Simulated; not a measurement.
## F-terminated C(111) slab, 1 bilayer: phonons and vibrational spectra

Wanted: phonon frequencies of F-terminated C(111) slab, 1 bilayer and what follows from them.

Method: DFT PBE, scalar-relativistic, plane waves, PAW.

## 1. The starting structure

The cell holds 4 atoms: 2 C and 2 F. Its edges and angles: a = 2.524 Å, b = 2.524 Å, c = 16.275 Å, α = 90.0°, β = 90.0°, γ = 120.0°. Vacuum lies along c.

## 2. Bringing the structure to rest

Harmonic phonons are second derivatives at a point where the forces vanish, and they are wanted at zero stress, so atoms and cell are relaxed first.

The program solves this slab on a cell height of its own, 30.4 Å, in place of the one typed.

The input, input.yaml:

```yaml
crystal:
  lattice:
    - [2.52437, 0.0, 0.0]
    - [-1.26219, 2.18617, 0.0]
    - [0.0, 0.0, 16.27529]
  atoms:
    - { symbol: C, position: [0.0, 0.0, 0.48417] }
    - { symbol: C, position: [0.333333, 0.666667, 0.51583] }
    - { symbol: F, position: [0.0, 0.0, 0.399379] }
    - { symbol: F, position: [0.333333, 0.666667, 0.600621] }
  periodic: [true, true, false]
kpoints:
  mp_grid: { grid: [9, 9, 1] }
hamiltonian:
  xc: pbe
scf:
  occupations: { method: gaussian, width: 0.02 }
output:
  forces: true
  stress: true
  eigenvalues: true
  write_density: true
  write_potential: true
  elf: true
  volumetric_format: npy
relax:
  adjacent_minimum: "off"
  f_tol: 0.005
  max_steps: 80
  cell: { stress_2d_tol: 0.02 }
```

Command:

```sh
> dft run input.yaml --threads 8 --pin off --max-ram 14336MiB --backend cpu --events-out ev --progress --plain --runs-dir out
```

Numbers of over 12 decimals in the logs are rounded to 6 here.

Output:

```text
Warning: crystal.periodic: the lattice vector that does not repeat stood 0.000° off the slab's normal, 16.275 Å along it as the deck builds it. The run solves the slab on a vector along the normal, 30.351 Å long, with every atom where it was (on the deck's vector they left 13.00 Å outside them, and the widest stretch free of ions among them is 1.38 Å). A fractional position that the run reports is one of the run's ce [...]
Warning: the atoms were moved onto the symmetric positions of the space group found under crystal.symmetry.tolerance 1.0e-5 (fractional; no operation is sought that the atoms, as they stand in a round, miss by more than twice it, and no atom is moved by as much as it), and the run uses the moved positions. Before a round's move an operation carried an atom to 1.26e-6 Å from where it should land, the largest such dist [...]
crystal.periodic: the lattice vector that does not repeat stood 0.000° off the slab's normal, 16.275 Å along it as the deck builds it. The run solves the slab on a vector along the normal, 30.351 Å long, with every atom where it was (on the deck's vector they left 13.00 Å outside them, and the widest stretch free of ions among them is 1.38 Å). A fractional position that the run reports is one of the run's cell, which [...]
Engine: dft, aarch64-unknown-linux-gnu
Pseudopotentials: kind: paw
Pseudopotential: C, paw, valence charge 4, recommended cutoff 420 eV (normal), C.paw
Pseudopotential: F, paw, valence charge 7, recommended cutoff 420 eV (normal), F.paw
Functional definition: PBE
  parameter kappa = 0.804
  parameter beta = 0.066725
  exchange = pbe_x(kappa = kappa, mu = beta*pi^2/3)
  correlation = pbe_c(beta = beta)
Crystal: 4 atoms, lattice volume = 167.496 Å³
Basis set: ecut = 420 eV, 3299 PW (Γ), exchange–correlation on 36×36×432 points (8 copies of the dense FFT grid, shifted against one another)
Bands: 15, of which v1, the nominal top of the filled ones, is band 11 counted from 1 (10 counted from 0)
Symmetry: 12 space group operations
Space group: P-3m1 (ITA 164), of the structure as read, at distance tolerance 5.5e-5 Å
k-points: 12 of 81
Non-local potential: C, projectors of the file, l = 0: 2, l = 1: 2, l = 2: 1
Non-local potential: F, projectors of the file, l = 0: 2, l = 1: 2, l = 2: 1
PAW form: soft (Blöchl's): semilocal exchange-correlation on the pseudo side does not see the compensation charge
PAW one-centre angular grid: C, 110 points (default); XC on 64 Gauss nodes
PAW one-centre angular grid: F, 110 points (default); XC on 64 Gauss nodes
Initial density: superposition of atomic densities (neutral atoms: chi_scale 0, normalization atom), corrected by the library's trained network
Initial wavefunctions: pseudopotential atomic-orbital guess
Functional: x = pbe(κ = 0.804, μ = 0.219515), c = pbe(β = 0.066725)
SCF iter   1: F=—  HF=-2116.201365 eV  |F-HF|=—  |Δ(HF+E_count)|=         —  Δρ=4.03e-3  dr2=1.06e-2  ethr=1.77e-3  ⟨swp⟩=12.4  Hψ=1654  notcnv=0
preconditioner: auto → Resta (q_TF=auto, 1.945 Å⁻¹)  ε∞=1.5  [insulator: Δε(μ)=3.059 eV  Ē_g=18.512 eV  σ=0.020 eV  W_gap=1.00  n_scr=18 (ndim 8)  ℏωp=13.5 eV  f_vac=0.796  D(μ)=0.00/eV (n_scr^D=0)  ε∞_Penn≈1.5  vacuum switching on, ρ_ref=2.5e-2 e/Å³]
SCF iter   2: F=—  HF=-2116.199599 eV  |F-HF|=—  |Δ(HF+E_count)|=   1.77e-3  Δρ=1.74e-3  dr2=2.16e-3  ethr=4.80e-5  ⟨swp⟩=4.1  Hψ=514  notcnv=0
SCF iter   3: F=—  HF=-2116.200190 eV  |F-HF|=—  |Δ(HF+E_count)|=   5.91e-4  Δρ=1.48e-4  dr2=2.39e-5  ethr=9.82e-6  ⟨swp⟩=5.0  Hψ=462  notcnv=0
SCF iter   4: F=—  HF=-2116.200324 eV  |F-HF|=—  |Δ(HF+E_count)|=   1.34e-4  Δρ=5.83e-5  dr2=7.18e-6  ethr=1.09e-7  ⟨swp⟩=5.2  Hψ=559  notcnv=0
SCF iter   5: F=—  HF=-2116.200322 eV  |F-HF|=—  |Δ(HF+E_count)|=   2.26e-6  Δρ=2.30e-5  dr2=5.68e-7  ethr=3.26e-8  ⟨swp⟩=2.7  Hψ=350  notcnv=0
SCF iter   6: F=—  HF=-2116.200322 eV  |F-HF|=—  |Δ(HF+E_count)|=   7.26e-8  Δρ=1.72e-5  dr2=3.15e-7  ethr=4.55e-10  ⟨swp⟩=20.3  Hψ=2156  notcnv=0
SCF iter   7: F=-2116.200322 eV  HF=-2116.200322 eV  |F-HF|=4.52e-9  |Δ(HF+E_count)|=   7.40e-8  Δρ=2.47e-6  dr2=8.05e-9  ethr=4.55e-10  ⟨swp⟩=9.9  Hψ=1565  notcnv=0
SCF 1 converged in 7 iterations: F = -2116.200322 eV  dr2 = 8.05e-9
  greatest PAW one-centre occupation: 0.935 electrons in one spin orbital (limit 2), on the F atom at site 3 (counted from 0), in its partial waves of l = 0
relax step   1: F+E_penalty+E_count = -2116.20032179 eV  Δ(F+E_penalty+E_count) = +0.000e0 eV  max|allowed force component| = 4.660e-1 eV/Å  Δτ_max = 0.0000 Å  P = +9.434 N/m  Ω = 167.496 Å³  fix = [c, alpha, beta]  reactions: c +0.000 N/m  (7 SCF iters, dr2 threshold 1.00e-7 eV, accepted)
Crystal: 4 atoms, lattice volume = 175.368 Å³
Basis set: ecut = 420 eV, 3503 PW (Γ), exchange–correlation on 36×36×432 points (8 copies of the dense FFT grid, shifted against one another)
Initial density: handed on by an earlier stage of this run
Initial wavefunctions: those handed on with the density
iter 1 solved again at ethr=2.08e-4 eV; its pass at ethr=3.10e-3 eV (dr2=4.58e-2 eV) is discarded
SCF iter   1: F=—  HF=-2116.292122 eV  |F-HF|=—  |Δ(HF+E_count)|=         —  Δρ=8.99e-3  dr2=4.63e-2  ethr=2.08e-4  ⟨swp⟩=3.5  Hψ=1629  notcnv=0
preconditioner: auto → Resta (q_TF=auto, 1.930 Å⁻¹)  ε∞=1.5  [insulator: Δε(μ)=3.123 eV  Ē_g=18.485 eV  σ=0.020 eV  W_gap=1.00  n_scr=18 (ndim 8)  ℏωp=13.2 eV  f_vac=0.805  D(μ)=0.00/eV (n_scr^D=0)  ε∞_Penn≈1.5  vacuum switching on, ρ_ref=2.5e-2 e/Å³]
SCF iter   2: F=—  HF=-2116.282851 eV  |F-HF|=—  |Δ(HF+E_count)|=   9.27e-3  Δρ=4.05e-3  dr2=8.21e-3  ethr=2.08e-4  ⟨swp⟩=4.2  Hψ=396  notcnv=0
SCF iter   3: F=—  HF=-2116.282001 eV  |F-HF|=—  |Δ(HF+E_count)|=   8.50e-4  Δρ=1.86e-3  dr2=1.34e-3  ethr=3.73e-5  ⟨swp⟩=3.8  Hψ=525  notcnv=0  defer=1
SCF iter   4: F=—  HF=-2116.282202 eV  |F-HF|=—  |Δ(HF+E_count)|=   2.01e-4  Δρ=3.38e-4  dr2=4.41e-5  ethr=6.08e-6  ⟨swp⟩=3.5  Hψ=414  notcnv=0
SCF iter   5: F=—  HF=-2116.282225 eV  |F-HF|=—  |Δ(HF+E_count)|=   2.30e-5  Δρ=2.15e-5  dr2=7.98e-7  ethr=2.00e-7  ⟨swp⟩=3.3  Hψ=408  notcnv=0
SCF iter   6: F=-2116.282225 eV  HF=-2116.282225 eV  |F-HF|=3.30e-8  |Δ(HF+E_count)|=   1.03e-8  Δρ=6.23e-6  dr2=2.71e-8  ethr=1.82e-9  ⟨swp⟩=21.3  Hψ=2101  notcnv=0
the search or the solves at the SCF's close seem to have found levels that the self-consistency loop had missed (the run counts 1). By its estimate they hold under 1e-12 electrons; where the run keeps them, the occupations were computed again with them
SCF 2 converged in 6 iterations: F = -2116.282225 eV  dr2 = 2.71e-8
[...]
[... from here on, the SCF cycles and remarks between the steps are left out ...]
relax step   4: F+E_penalty+E_count = -2116.28985708 eV  Δ(F+E_penalty+E_count) = -2.772e-4 eV  max|allowed force component| = 6.854e-2 eV/Å  Δτ_max = 0.0032 Å  P = +0.009 N/m  Ω = 177.384 Å³  energy of the carried Pulay correction = -1.548e-2 eV  fix = [c, alpha, beta]  reactions: c +0.000 N/m  (5 SCF iters, dr2 threshold 4.00e-7 eV, accepted)
relax step   5: F+E_penalty+E_count = -2116.28996131 eV  Δ(F+E_penalty+E_count) = -1.042e-4 eV  max|allowed force component| = 3.749e-3 eV/Å  Δτ_max = 0.0011 Å  P = +0.011 N/m  Ω = 177.388 Å³  energy of the carried Pulay correction = -1.548e-2 eV  fix = [c, alpha, beta]  reactions: c +0.000 N/m  (4 SCF iters, dr2 threshold 2.94e-7 eV, accepted)
relax step   6: F+E_penalty+E_count = -2116.31335572 eV  Δ(F+E_penalty+E_count) = -2.339e-2 eV  max|allowed force component| = 3.471e-3 eV/Å  Δτ_max = 0.0000 Å  P = +0.841 N/m  Ω = 177.388 Å³  fix = [c, alpha, beta]  reactions: c +0.000 N/m  stress off target by 8.41e-1 N/m on what of the cell is left free  SCF on the basis re-selected at this cell (its energy is not comparable with the rows above)  (7 SCF iters)
relax step   7: F+E_penalty+E_count = -2116.31263451 eV  Δ(F+E_penalty+E_count) = +7.212e-4 eV  max|allowed force component| = 1.241e-2 eV/Å  Δτ_max = 0.0003 Å  P = +0.014 N/m  Ω = 178.476 Å³  energy of the carried Pulay correction = -1.667e-3 eV  fix = [c, alpha, beta]  reactions: c +0.000 N/m  (5 SCF iters, dr2 threshold 4.00e-7 eV, accepted)
relax step   8: F+E_penalty+E_count = -2116.31261114 eV  Δ(F+E_penalty+E_count) = +2.336e-5 eV  max|allowed force component| = 4.480e-4 eV/Å  Δτ_max = 0.0002 Å  P = +0.000 N/m  Ω = 178.492 Å³  energy of the carried Pulay correction = -1.693e-3 eV  fix = [c, alpha, beta]  reactions: c +0.000 N/m  (4 SCF iters, dr2 threshold 9.63e-9 eV, accepted)
relax step   9: F+E_penalty+E_count = -2116.31439402 eV  Δ(F+E_penalty+E_count) = -1.783e-3 eV  max|allowed force component| = 1.991e-4 eV/Å  Δτ_max = 0.0000 Å  P = +0.023 N/m  Ω = 178.492 Å³  fix = [c, alpha, beta]  reactions: c +0.000 N/m  stress off target by 2.27e-2 N/m on what of the cell is left free  SCF on the basis re-selected at this cell (its energy is not comparable with the rows above)  (6 SCF iters)
relax step  10: F+E_penalty+E_count = -2116.31434942 eV  Δ(F+E_penalty+E_count) = +4.460e-5 eV  max|allowed force component| = 4.490e-5 eV/Å  Δτ_max = 0.0000 Å  P = -0.000 N/m  Ω = 178.523 Å³  energy of the carried Pulay correction = -4.531e-5 eV  fix = [c, alpha, beta]  reactions: c -0.000 N/m  (4 SCF iters, dr2 threshold 7.31e-10 eV, accepted)
iter 1 solved again at ethr=2.03e-7 eV; its pass at ethr=3.10e-3 eV (dr2=4.46e-5 eV) is discarded
SCF iter   1: F=—  HF=-2116.314284 eV  |F-HF|=—  |Δ(HF+E_count)|=         —  Δρ=1.25e-6  dr2=1.45e-9  ethr=2.03e-7  ⟨swp⟩=5.2  Hψ=2385  notcnv=0
eigensolver tolerance schedule: the retry pair's looser diagonalisation over-reported the residual by 30739.68 of it (diagonalisation noise at an unbounded share of the residual, at the tolerance the schedule requests for it); recorded, not acted on — ethr = c·dr2/N_el stays at c = 1.0e-1
SCF iter   2: F=—  HF=-2116.314349 eV  |F-HF|=—  |Δ(HF+E_count)|=   6.51e-5  Δρ=7.82e-7  dr2=6.87e-10  ethr=6.60e-12  ⟨swp⟩=5.8  Hψ=701  notcnv=0
SCF iter   3: F=—  HF=-2116.314349 eV  |F-HF|=—  |Δ(HF+E_count)|=  1.18e-10  Δρ=3.33e-7  dr2=9.40e-11  ethr=3.12e-12  ⟨swp⟩=2.8  Hψ=334  notcnv=0
SCF iter   4: F=—  HF=-2116.314349 eV  |F-HF|=—  |Δ(HF+E_count)|=  3.82e-11  Δρ=1.25e-7  dr2=1.20e-11  ethr=1.00e-12  ⟨swp⟩=2.4  Hψ=279  notcnv=0
SCF iter   5: F=-2116.314349 eV  HF=-2116.314349 eV  |F-HF|=1.09e-11  |Δ(HF+E_count)|=  6.37e-12  Δρ=2.00e-8  dr2=4.20e-13  ethr=1.00e-12  ⟨swp⟩=11.8  Hψ=1300  notcnv=0
SCF 11 converged in 5 iterations: F = -2116.314349 eV  dr2 = 4.20e-13
relax step  11: F+E_penalty+E_count = -2116.31434942 eV  Δ(F+E_penalty+E_count) = -9.641e-11 eV  max|allowed force component| = 3.075e-5 eV/Å  Δτ_max = 0.0000 Å  P = -0.000 N/m  Ω = 178.523 Å³  fix = [c, alpha, beta]  reactions: c -0.000 N/m  stress off target by 1.09e-5 N/m on what of the cell is left free  SCF on the basis re-selected at this cell (its energy is not comparable with the rows above)  (5 SCF iters)
basis re-selected at this cell: Δ(F+E_penalty+E_count) = -9.641e-11 eV, ΔP = +0.000 N/m vs the last step (what re-selecting the basis moved, of the pressure what is left beyond the Pulay correction that the steps carried, after the strain that the cell walked since its last selection, with what the two solves' SCF thresholds leave and, on support functions, any second-order correction that the steps lacked; it is no  [...]
WARN: The output density's exchange-correlation potential varies sharply where the density is thin. Do not read a vacuum level from v_tot or v_xc, or from such a field of the output density. On a cell that repeats whose density bears no net charge and no dipole along the vacuum's axis use v_es (v_loc + v_h of the components); under efield.dipole_correction with no amplitude use v_es + v_field, which holds any externa [...]
SCF converged after 5 iterations
Free energy (F): -2116.314349 eV
Harris-Foulkes:  -2116.314349 eV  (|F-HF|=1.09e-11)
Internal energy: -2116.314349 eV  (E = F + TS)
E sigma→0 (E₀):  -2116.314349 eV
Fermi energy:    -6.099070 eV
--- Per-component energies (eV) ---
  E_band       = -381.961322
  E_kinetic    = 590.985220
  E_local      = -46142.718726  (includes V_loc(G=0)·N_el)
  E_nonlocal   = 199.437307
  E_hartree    = 22718.135617
  E_xc         = -253.945805
  E_vxc        = -321.500791  (∫ρ·V_xc dr)
  E_paw        = -598.676446  (= ΣΔE_a)
  E_vpaw       = -144.439689  (= ΣTr[D̂ρ^β])
  E_aug_tail   = 0.004131  (compensation charges beyond the density's cutoff)
  E_ewald      = 21370.464351
  E_smearing   = -0.000000  (= −TS)
  E_closure    = -0.000000  (closes the sum)
  Σ components = -2116.314349   (vs F -2116.314349, Δ=0.00e0)
--- Forces (eV/Å), atoms counted from 1 ---
  atom   1  C     -0.00000000     0.00000000    -0.00003075
  atom   2  C      0.00000000    -0.00000000     0.00003075
  atom   3  F      0.00000000    -0.00000000     0.00001246
  atom   4  F     -0.00000000     0.00000000    -0.00001246
  max |Σ_I F_I| component: 7.86e-17 eV/Å
--- 2D stress c σ (N/m, compression-positive) ---
       -0.000011      -0.000000      -0.000000
       -0.000000      -0.000011       0.000000
       -0.000000       0.000000      -0.000000
  P = ½ c Tr σ = -0.0000 N/m
--- Band table (eV; the first three rows and the last of 12) ---
  k-point 0: bands = [... 7 lower, -10.8193, -10.8193, -7.7036, -7.7036, -4.4946, -0.3386, -0.3386, -0.2916]
  k-point 1: bands = [... 7 lower, -11.0273, -10.8641, -8.4604, -7.9778, -3.9026, -0.2872 (-0.2872°), 0.0834, 0.2530]
  k-point 2: bands = [... 7 lower, -11.5128, -10.9948, -9.8279, -8.4820, -3.0341, -0.0470 (-0.0470°), 1.0734, 1.3777]
  k-point 11: bands = [... 7 lower, -12.7233, -11.3562, -11.3562, -10.6777, 1.2413, 1.2413, 3.2600, 4.6927]
  ° read free of the cell's end (the report's vacuum.weakly_bound_levels)
--- Relaxed structure (8 steps of the walk, 8 accepted, 3 SCFs on fresh bases) ---
  F+E_penalty+E_count = -2116.31434942 eV   max|allowed force component| = 3.075e-5 eV/Å   (the final SCF, on the basis selected at the relaxed cell)
  cell:  # Å, volume = 178.5226 Å³
    - [2.606142, 2.9802608816563454e-6, 0]
    - [-1.303074, 2.256984, 0]
    - [0, 0, 30.35054382036]
  atoms:
    - { symbol: C, position: [-2.5442593334473442e-17, 2.0816655241942083e-17, 0.260008] }
    - { symbol: C, position: [0.333333, 0.666667, 0.276236] }
    - { symbol: F, position: [-2.5442593334473442e-17, 2.0816655241942083e-17, 0.214806] }
    - { symbol: F, position: [0.333333, 0.666667, 0.321438] }
```

Wall time 5.5 s (8 threads of Arm Neoverse V2, shared host); peak memory 0.49 GiB; 33 s of CPU time.

The steps of the relaxation:

```tsv
step	energy less that of the first step (eV)	largest force component (eV/Å)	volume (Å³)
1	0.0000	0.4660	167.50
2	-0.0819	0.5713	175.37
3	-0.0893	0.2548	176.64
4	-0.0895	0.0685	177.38
5	-0.0896	0.0037	177.39
6*	-0.1130	0.0035	177.39
7	-0.1123	0.0124	178.48
8	-0.1123	0.0004	178.49
9*	-0.1141	0.0002	178.49
10	-0.1140	0.0000	178.52
11*	-0.1140	0.0000	178.52
```

Relaxation steps marked * repeat the geometry before them on a plane-wave basis chosen anew for their cell, so energy and pressure can jump there.

Forces are held to the 12 operations that the run works with; a distortion that breaks them can't arise in this run.

```tsv
cell as run	before	after	change
a (Å)	2.524	2.606	+3.2 %
b (Å)	2.524	2.606	+3.2 %
```

The atoms that moved most (Å, along periodic axes as changes of fractional coordinates times the final cell, across vacuum about the mean position):

```tsv
atom	dx	dy	dz	length
F4	0.000	0.000	-0.019	0.019
F3	0.000	0.000	0.019	0.019
C1	0.000	0.000	0.011	0.011
C2	0.000	0.000	-0.011	0.011
```

The relaxed structure:

```xyz
4
Lattice="2.6061 0.0000 0.0000 -1.3031 2.2570 0.0000 0.0000 0.0000 30.3505" Properties=species:S:1:pos:R:3
C     0.0000    0.0000    7.8914
C     0.0000    1.5047    8.3839
F     0.0000    0.0000    6.5195
F     0.0000    1.5047    9.7558
```

Numbers from this step:

| Property | Result |
| --- | --- |
| gap on the k-mesh | 3.209 eV |
| direct gap on mesh | 3.209 eV |
| area per atom | 1.471 Å² |

ELF in the ac plane at fractional y = 0.000, with atoms of C and F within 0.2 Å of it. It is the smooth field of the valence electrons, not physical close to the nuclei.

Ten even steps from '0' (0.00) to '9' (0.71), each cell a mean:
```
00000000000000
00000000000000
00000000000000
00000000000000
00000000000000
00000000000000
00000000000000
00000000000000
00000000000000
00000000000000
00000000000000
00000000000000
00000000000000
00000000000000
00000000000000
00002344432000
00124677764210
24799976799974
89997410147999
66654200024566
00000000000000
00000000000000
00000000000000
00000000000000
```
Columns run along a (2.6 Å), rows up along c (30.4 Å). Atoms in or near the plane, at fractional coordinates: C at (0.00, 0.26), F at (0.00, 0.21).

Electrostatic potential energy in the ac plane at fractional y = 0.000, with atoms of C and F within 0.2 Å of it. With pseudopotentials it is smooth inside the atoms' cores, unlike the true potential.

Ten even steps from '0' (-31 eV) to '9' (0 eV), each cell a mean:
```
99999999999999
99999999999999
99999999999999
99999999999999
99999999999999
99999999999999
99999999999999
99999999999999
99999999999999
99999999999999
99999999999999
99999999999999
99999999999999
99999999999999
99999999999999
99999999999999
88888877788888
00125666665210
00027888887200
66789999999876
99999999999999
99999999999999
99999999999999
99999999999999
```
Columns run along a (2.6 Å; values clipped at the 3rd and 97th percentile), rows up along c (30.4 Å). Atoms in or near the plane, at fractional coordinates: C at (0.00, 0.26), F at (0.00, 0.21).

Valence density in the ac plane at fractional y = 0.000, with atoms of C and F within 0.2 Å of it. It is the smooth field of the valence electrons, not physical close to the nuclei.

Ten steps, logarithmic in the rise over the least value, from '_' (0.00 × 1e0 e/Å³) to '@' (7.09 × 1e0 e/Å³), each cell a mean:
```
____________________________
____________________________
____________________________
____________________________
____________________________
____________________________
____________________________
____________________________
____________________________
____________________________
____________________________
____________________________
____________________________
____________________________
____________________________
______....::::::::::....____
....::::--==========--::::..
******++++==========++++****
@@@@%%**==--::..::--==**%%@@
****++--::..______..::--++**
____________________________
____________________________
____________________________
____________________________
```
Columns run along a (2.6 Å), rows up along c (30.4 Å). Atoms in or near the plane, at fractional coordinates: C at (0.00, 0.26), F at (0.00, 0.21).

(Part 1 of 3 ends here.)

[Logs are printed without paths, hosts, clocks, repeated set-up lines and the standing remarks that a program may print on its own settings, such as how far it seeks lower states.]

[Hosts, paths, dates, database ids (printed as entryN), source tags and the programs' standing remarks are cut or masked in the printed files.]
